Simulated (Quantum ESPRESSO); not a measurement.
# Carriers in GeCl2 (invented, CdI2 type), part 5 of 7

How do electrons and holes move in GeCl2 (invented, CdI2 type)? Find the band edges, their curvature and the transport coefficients against doping.

Quantum ESPRESSO 7.5; DFT PBEsol, scalar-relativistic, plane waves, GBRV ultrasoft pseudopotentials.

So far, gap on the ground-state mesh (eV): step 2 (a first look on a coarse mesh) 2.37; step 3 (relaxing the structure) 2.34. The relaxed cell has a = 3.851, c = 6.237 Å (conventional setting).

## (7) Locating the extrema

An extremum need not lie on a mesh point. Small steps around each candidate give slope and curvature, and a Newton step moves towards the true extremum.

Input file bands.in:

```
&CONTROL
  verbosity = 'high'
  calculation = 'bands'
  prefix      = 'x'
  outdir      = './tmp'
  pseudo_dir  = './pseudo'
/
&SYSTEM
  nbnd = 23
  ibrav       = 0
  nat         = 3
  ntyp        = 2
  ecutwfc     = 45.0
  ecutrho     = 270.0
  occupations = 'fixed'
/
&ELECTRONS
  diago_full_acc = .true.
  diago_thr_init = 1.0d-9
  conv_thr         = 1.0d-12
  mixing_beta      = 0.7
  electron_maxstep = 100
/
ATOMIC_SPECIES
 Ge     72.6300  Ge.upf
 Cl     35.4500  Cl.upf
CELL_PARAMETERS angstrom
     3.851353676    0.000000000    0.000000000
    -1.925676838    3.335370122    0.000000000
     0.000000000    0.000000000    6.236632778
ATOMIC_POSITIONS crystal
 Ge     0.000000000   0.000000000   0.000000000
 Cl     0.333333333   0.666666667   0.235286238
 Cl     0.666666667   0.333333333   0.764713762
K_POINTS crystal
 19
   0.166666667  0.166666667  0.000000000 1
   0.198741682  0.150629159  0.000000000 1
   0.166666667  0.194444444  0.000000000 1
   0.166666667  0.166666667  0.051940202 1
   0.189347127  0.174968291  0.000000000 1
   0.189347127  0.135684581  0.000000000 1
   0.189347127  0.155326436  0.036727269 1
   0.189347127  0.155326436 -0.036727269 1
   0.166666667  0.186308522  0.036727269 1
   0.166666667  0.186308522 -0.036727269 1
   0.134591652  0.182704174  0.000000000 1
   0.166666667  0.138888889  0.000000000 1
   0.166666667  0.166666667 -0.051940202 1
   0.143986206  0.158365042  0.000000000 1
   0.143986206  0.197648752  0.000000000 1
   0.143986206  0.178006897 -0.036727269 1
   0.143986206  0.178006897  0.036727269 1
   0.166666667  0.147024812 -0.036727269 1
   0.166666667  0.147024812  0.036727269 1
```

Started as:

```bash
$ OMP_NUM_THREADS=1 mpirun -n 4 pw.x -nk 4 -in bands.in > bands.out
```

The log of the run:

```text
[banner, memory and clock lines left out]
Program PWSCF v.7.5

     Atomic positions and unit cell read from directory:
     ./tmp/x.save/

     Message from routine setup:
     using ibrav=0 with symmetry is DISCOURAGED, use correct ibrav instead

     G-vector sticks info

     bravais-lattice index     =            0
     lattice parameter (alat)  =       7.2780  a.u.
     unit-cell volume          =     540.6351 (a.u.)^3
     number of atoms/cell      =            3
     number of atomic types    =            2
     number of electrons       =        28.00
     number of Kohn-Sham states=           23
     kinetic-energy cutoff     =      45.0000  Ry
     charge density cutoff     =     270.0000  Ry
     Exchange-correlation= SLA  PW   PSX  PSC
                           (   1   4  10   8   0   0   0)

     celldm(1)=   7.278004  celldm(2)=   0.000000  celldm(3)=   0.000000
     celldm(4)=   0.000000  celldm(5)=   0.000000  celldm(6)=   0.000000

     crystal axes: (cart. coord. in units of alat)
               a(1) = (   1.000000   0.000000   0.000000 )
               a(2) = (  -0.500000   0.866025   0.000000 )
               a(3) = (   0.000000   0.000000   1.619335 )

     reciprocal axes: (cart. coord. in units 2 pi/alat)
               b(1) = (  1.000000  0.577350 -0.000000 )
               b(2) = (  0.000000  1.154701  0.000000 )
               b(3) = (  0.000000 -0.000000  0.617537 )

     PseudoPot. # 1 for Ge read from file:
     ./pseudo/Ge.upf
     Pseudo is Ultrasoft + core correction, Zval = 14.0
     Using radial grid of  873 points,  6 beta functions with:
                l(1) =   0
                l(2) =   0
                l(3) =   1
                l(4) =   1
                l(5) =   2
                l(6) =   2
     Q(r) pseudized with  8 coefficients,  rinner =    1.400   1.400   1.400
                                                       1.400   1.400

     PseudoPot. # 2 for Cl read from file:
     ./pseudo/Cl.upf
     Pseudo is Ultrasoft + core correction, Zval =  7.0
     Using radial grid of  909 points,  6 beta functions with:
                l(1) =   0
                l(2) =   0
                l(3) =   1
                l(4) =   1
                l(5) =   2
                l(6) =   2
     Q(r) pseudized with  8 coefficients,  rinner =    1.300   1.300   1.300
                                                       1.300   1.300

     atomic species   valence    mass     pseudopotential
     Ge               14.00    72.63000     Ge( 1.00)
     Cl                7.00    35.45000     Cl( 1.00)

     12 Sym. Ops., with inversion, found

   Cartesian axes

     site n.     atom                  positions (alat units)
         1        Ge     tau(   1) = (   0.0000000   0.0000000   0.0000000  )
         2        Cl     tau(   2) = (  -0.0000000   0.5773503   0.3810073  )
         3        Cl     tau(   3) = (   0.5000000   0.2886751   1.2383280  )

   Crystallographic axes

     site n.     atom                  positions (cryst. coord.)
         1        Ge     tau(   1) = (  0.0000000  0.0000000  0.0000000  )
         2        Cl     tau(   2) = (  0.3333333  0.6666667  0.2352862  )
         3        Cl     tau(   3) = (  0.6666667  0.3333333  0.7647138  )

     number of k points=    19
                       cart. coord. in units 2pi/alat
        k(    1) = (   0.1666667   0.2886751   0.0000000), wk =   0.1052632
        k(    2) = (   0.1987417   0.2886751   0.0000000), wk =   0.1052632
        k(    3) = (   0.1666667   0.3207501   0.0000000), wk =   0.1052632
        k(    4) = (   0.1666667   0.2886751   0.0320750), wk =   0.1052632
        k(    5) = (   0.1893471   0.3113556   0.0000000), wk =   0.1052632
        k(    6) = (   0.1893471   0.2659947   0.0000000), wk =   0.1052632
        [...]

                       cryst. coord.
        k(    1) = (   0.1666667   0.1666667   0.0000000), wk =   0.1052632
        k(    2) = (   0.1987417   0.1506292   0.0000000), wk =   0.1052632
        k(    3) = (   0.1666667   0.1944444   0.0000000), wk =   0.1052632
        k(    4) = (   0.1666667   0.1666667   0.0519402), wk =   0.1052632
        k(    5) = (   0.1893471   0.1749683   0.0000000), wk =   0.1052632
        k(    6) = (   0.1893471   0.1356846   0.0000000), wk =   0.1052632
        [...]

     Dense  grid:    40411 G-vectors     FFT dimensions: (  40,  40,  64)

     Smooth grid:    21951 G-vectors     FFT dimensions: (  32,  32,  54)

     Dynamical RAM for                 wfc:       0.97 MB

     Dynamical RAM for     wfc (w. buffer):       0.97 MB

     Dynamical RAM for           str. fact:       1.23 MB

     Dynamical RAM for           local pot:       0.00 MB

     Dynamical RAM for          nlocal pot:       2.27 MB

     Dynamical RAM for                qrad:       2.64 MB

     Dynamical RAM for          rho,v,vnew:       4.19 MB

     Dynamical RAM for           G-vectors:       2.48 MB

     Dynamical RAM for          h,s,v(r/c):       0.10 MB

     Dynamical RAM for          <psi|beta>:       0.02 MB

     Dynamical RAM for                 psi:       1.93 MB

     Dynamical RAM for                hpsi:       1.93 MB

     Dynamical RAM for                spsi:       1.93 MB

     Dynamical RAM for      wfcinit/wfcrot:       1.95 MB

     Dynamical RAM for           addusdens:      29.44 MB

     The potential is recalculated from file :
     ./tmp/x.save/charge-density

     negative rho (up, down):  2.997E-02 0.000E+00
     Starting wfcs are   17 randomized atomic wfcs +    6 random wfcs

     Band Structure Calculation
     Davidson diagonalization with overlap

     Computing kpt #:     1  of     5 on this pool

     Computing kpt #:     2  of     5 on this pool

     Computing kpt #:     3  of     5 on this pool

     Computing kpt #:     4  of     5 on this pool

     Computing kpt #:     5  of     5 on this pool

     ethr =  1.00E-09,  avg # of iterations = 33.4

     End of band structure calculation

          k = 0.1667 0.2887 0.0000 (  2758 PWs)   bands (ev):

   -21.0930 -21.0880 -21.0848 -21.0827 -21.0790 -11.7935 -11.2485  -4.2128
    -0.7497  -0.6857   0.4241   0.5384   1.1014   2.6847   6.6667   6.7025
     7.4564  10.4531  10.8353  11.9423  13.5190  14.1742  14.8338

          k = 0.1987 0.2887 0.0000 (  2749 PWs)   bands (ev):

   -21.0933 -21.0880 -21.0846 -21.0826 -21.0788 -11.7599 -11.2412  -4.2506
    -0.8653  -0.6647   0.3171   0.5621   1.0846   2.6735   6.6052   6.8834
     7.4950  10.3588  10.8664  11.9574  13.6251  14.2751  15.0639

          k = 0.1667 0.3208 0.0000 (  2743 PWs)   bands (ev):

   -21.0934 -21.0881 -21.0845 -21.0826 -21.0786 -11.7380 -11.2367  -4.2743
    -0.8774  -0.7207   0.3138   0.5060   1.0749   2.6758   6.7047   6.8688
     7.5193  10.3953  10.7839  11.9587  13.6927  14.3215  15.2349

          k = 0.1667 0.2887 0.0321 (  2750 PWs)   bands (ev):

   -21.0930 -21.0880 -21.0847 -21.0827 -21.0790 -11.7922 -11.2501  -4.2125
    -0.7658  -0.6645   0.4167   0.5414   1.0995   2.6838   6.6556   6.7176
     7.4586  10.4438  10.8595  11.9417  13.4258  14.2553  14.8386

     [... levels at further points cut ...]
          k = 0.1667 0.2660 0.0227 (  2746 PWs)   bands (ev):

   -21.0927 -21.0879 -21.0849 -21.0827 -21.0793 -11.8306 -11.2585  -4.1713
    -0.7131  -0.5886   0.4541   0.6048   1.1151   2.6852   6.5360   6.6912
     7.4078  10.4577  10.9375  11.9445  13.3564  14.1364  14.5599

     XML data file, pseudopotentials, collected wavefunctions
```

Wall time 3.8 s (4 MPI ranks of Arm Neoverse V2, shared host); peak memory 0.09 GiB; 15 s of CPU time.

## (8) Search between mesh points

Input file bands.in:

```
&CONTROL
  verbosity = 'high'
  calculation = 'bands'
  prefix      = 'x'
  outdir      = './tmp'
  pseudo_dir  = './pseudo'
/
&SYSTEM
  nbnd = 23
  ibrav       = 0
  nat         = 3
  ntyp        = 2
  ecutwfc     = 45.0
  ecutrho     = 270.0
  occupations = 'fixed'
/
&ELECTRONS
  diago_full_acc = .true.
  diago_thr_init = 1.0d-9
  conv_thr         = 1.0d-12
  mixing_beta      = 0.7
  electron_maxstep = 100
/
ATOMIC_SPECIES
 Ge     72.6300  Ge.upf
 Cl     35.4500  Cl.upf
CELL_PARAMETERS angstrom
     3.851353676    0.000000000    0.000000000
    -1.925676838    3.335370122    0.000000000
     0.000000000    0.000000000    6.236632778
ATOMIC_POSITIONS crystal
 Ge     0.000000000   0.000000000   0.000000000
 Cl     0.333333333   0.666666667   0.235286238
 Cl     0.666666667   0.333333333   0.764713762
K_POINTS crystal
 19
   0.162516730  0.162516730  0.000000000 1
   0.173208402  0.157170895  0.000000000 1
   0.162516730  0.171775990  0.000000000 1
   0.162516730  0.162516730  0.017313401 1
   0.170076884  0.165283939  0.000000000 1
   0.170076884  0.152189369  0.000000000 1
   0.170076884  0.158736654  0.012242423 1
   0.170076884  0.158736654 -0.012242423 1
   0.162516730  0.169064015  0.012242423 1
   0.162516730  0.169064015 -0.012242423 1
   0.151825059  0.167862566  0.000000000 1
   0.162516730  0.153257471  0.000000000 1
   0.162516730  0.162516730 -0.017313401 1
   0.154956577  0.159749522  0.000000000 1
   0.154956577  0.172844092  0.000000000 1
   0.154956577  0.166296807 -0.012242423 1
   0.154956577  0.166296807  0.012242423 1
   0.162516730  0.155969445 -0.012242423 1
   0.162516730  0.155969445  0.012242423 1
```

The log of the run:

```text
[banner, memory and clock lines left out]
Program PWSCF v.7.5

     Atomic positions and unit cell read from directory:
     ./tmp/x.save/

     Message from routine setup:
     using ibrav=0 with symmetry is DISCOURAGED, use correct ibrav instead

     G-vector sticks info

     bravais-lattice index     =            0
     lattice parameter (alat)  =       7.2780  a.u.
     unit-cell volume          =     540.6351 (a.u.)^3
     number of atoms/cell      =            3
     number of atomic types    =            2
     number of electrons       =        28.00
[...]
k = 0.1625 0.2922 0.0000 (  2754 PWs)   bands (ev):

[...]
7.4587  10.4487  10.8355  11.9431  13.5250  14.1796  14.8474

          k = 0.1625 0.2815 0.0107 (  2749 PWs)   bands (ev):

[...]
7.4370  10.4653  10.8645  11.9369  13.4599  14.1455  14.7183

     [... levels at further points cut ...]
          k = 0.1625 0.2739 0.0076 (  2750 PWs)   bands (ev):

   -21.0927 -21.0879 -21.0849 -21.0827 -21.0792 -11.8223 -11.2555  -4.1815
    -0.6947  -0.6420   0.4659   0.5711   1.1130   2.6850   6.6028   6.6591
     7.4207  10.4750  10.8874  11.9342  13.4284  14.1120  14.6277

     XML data file, pseudopotentials, collected wavefunctions
```

It took 3.6 s on 4 MPI ranks; peak memory 0.09 GiB.

(Part 5 of 7 ends here.)

[Launcher and loader lines and one remark on files are left out of these logs.]

[Logs are printed without paths, hosts, clocks, repeated set-up lines and the standing remarks that a program may print on its own settings, such as how far it seeks lower states.]

[Hosts, paths, dates, database ids (printed as entryN), source tags and the programs' standing remarks are cut or masked in the printed files.]
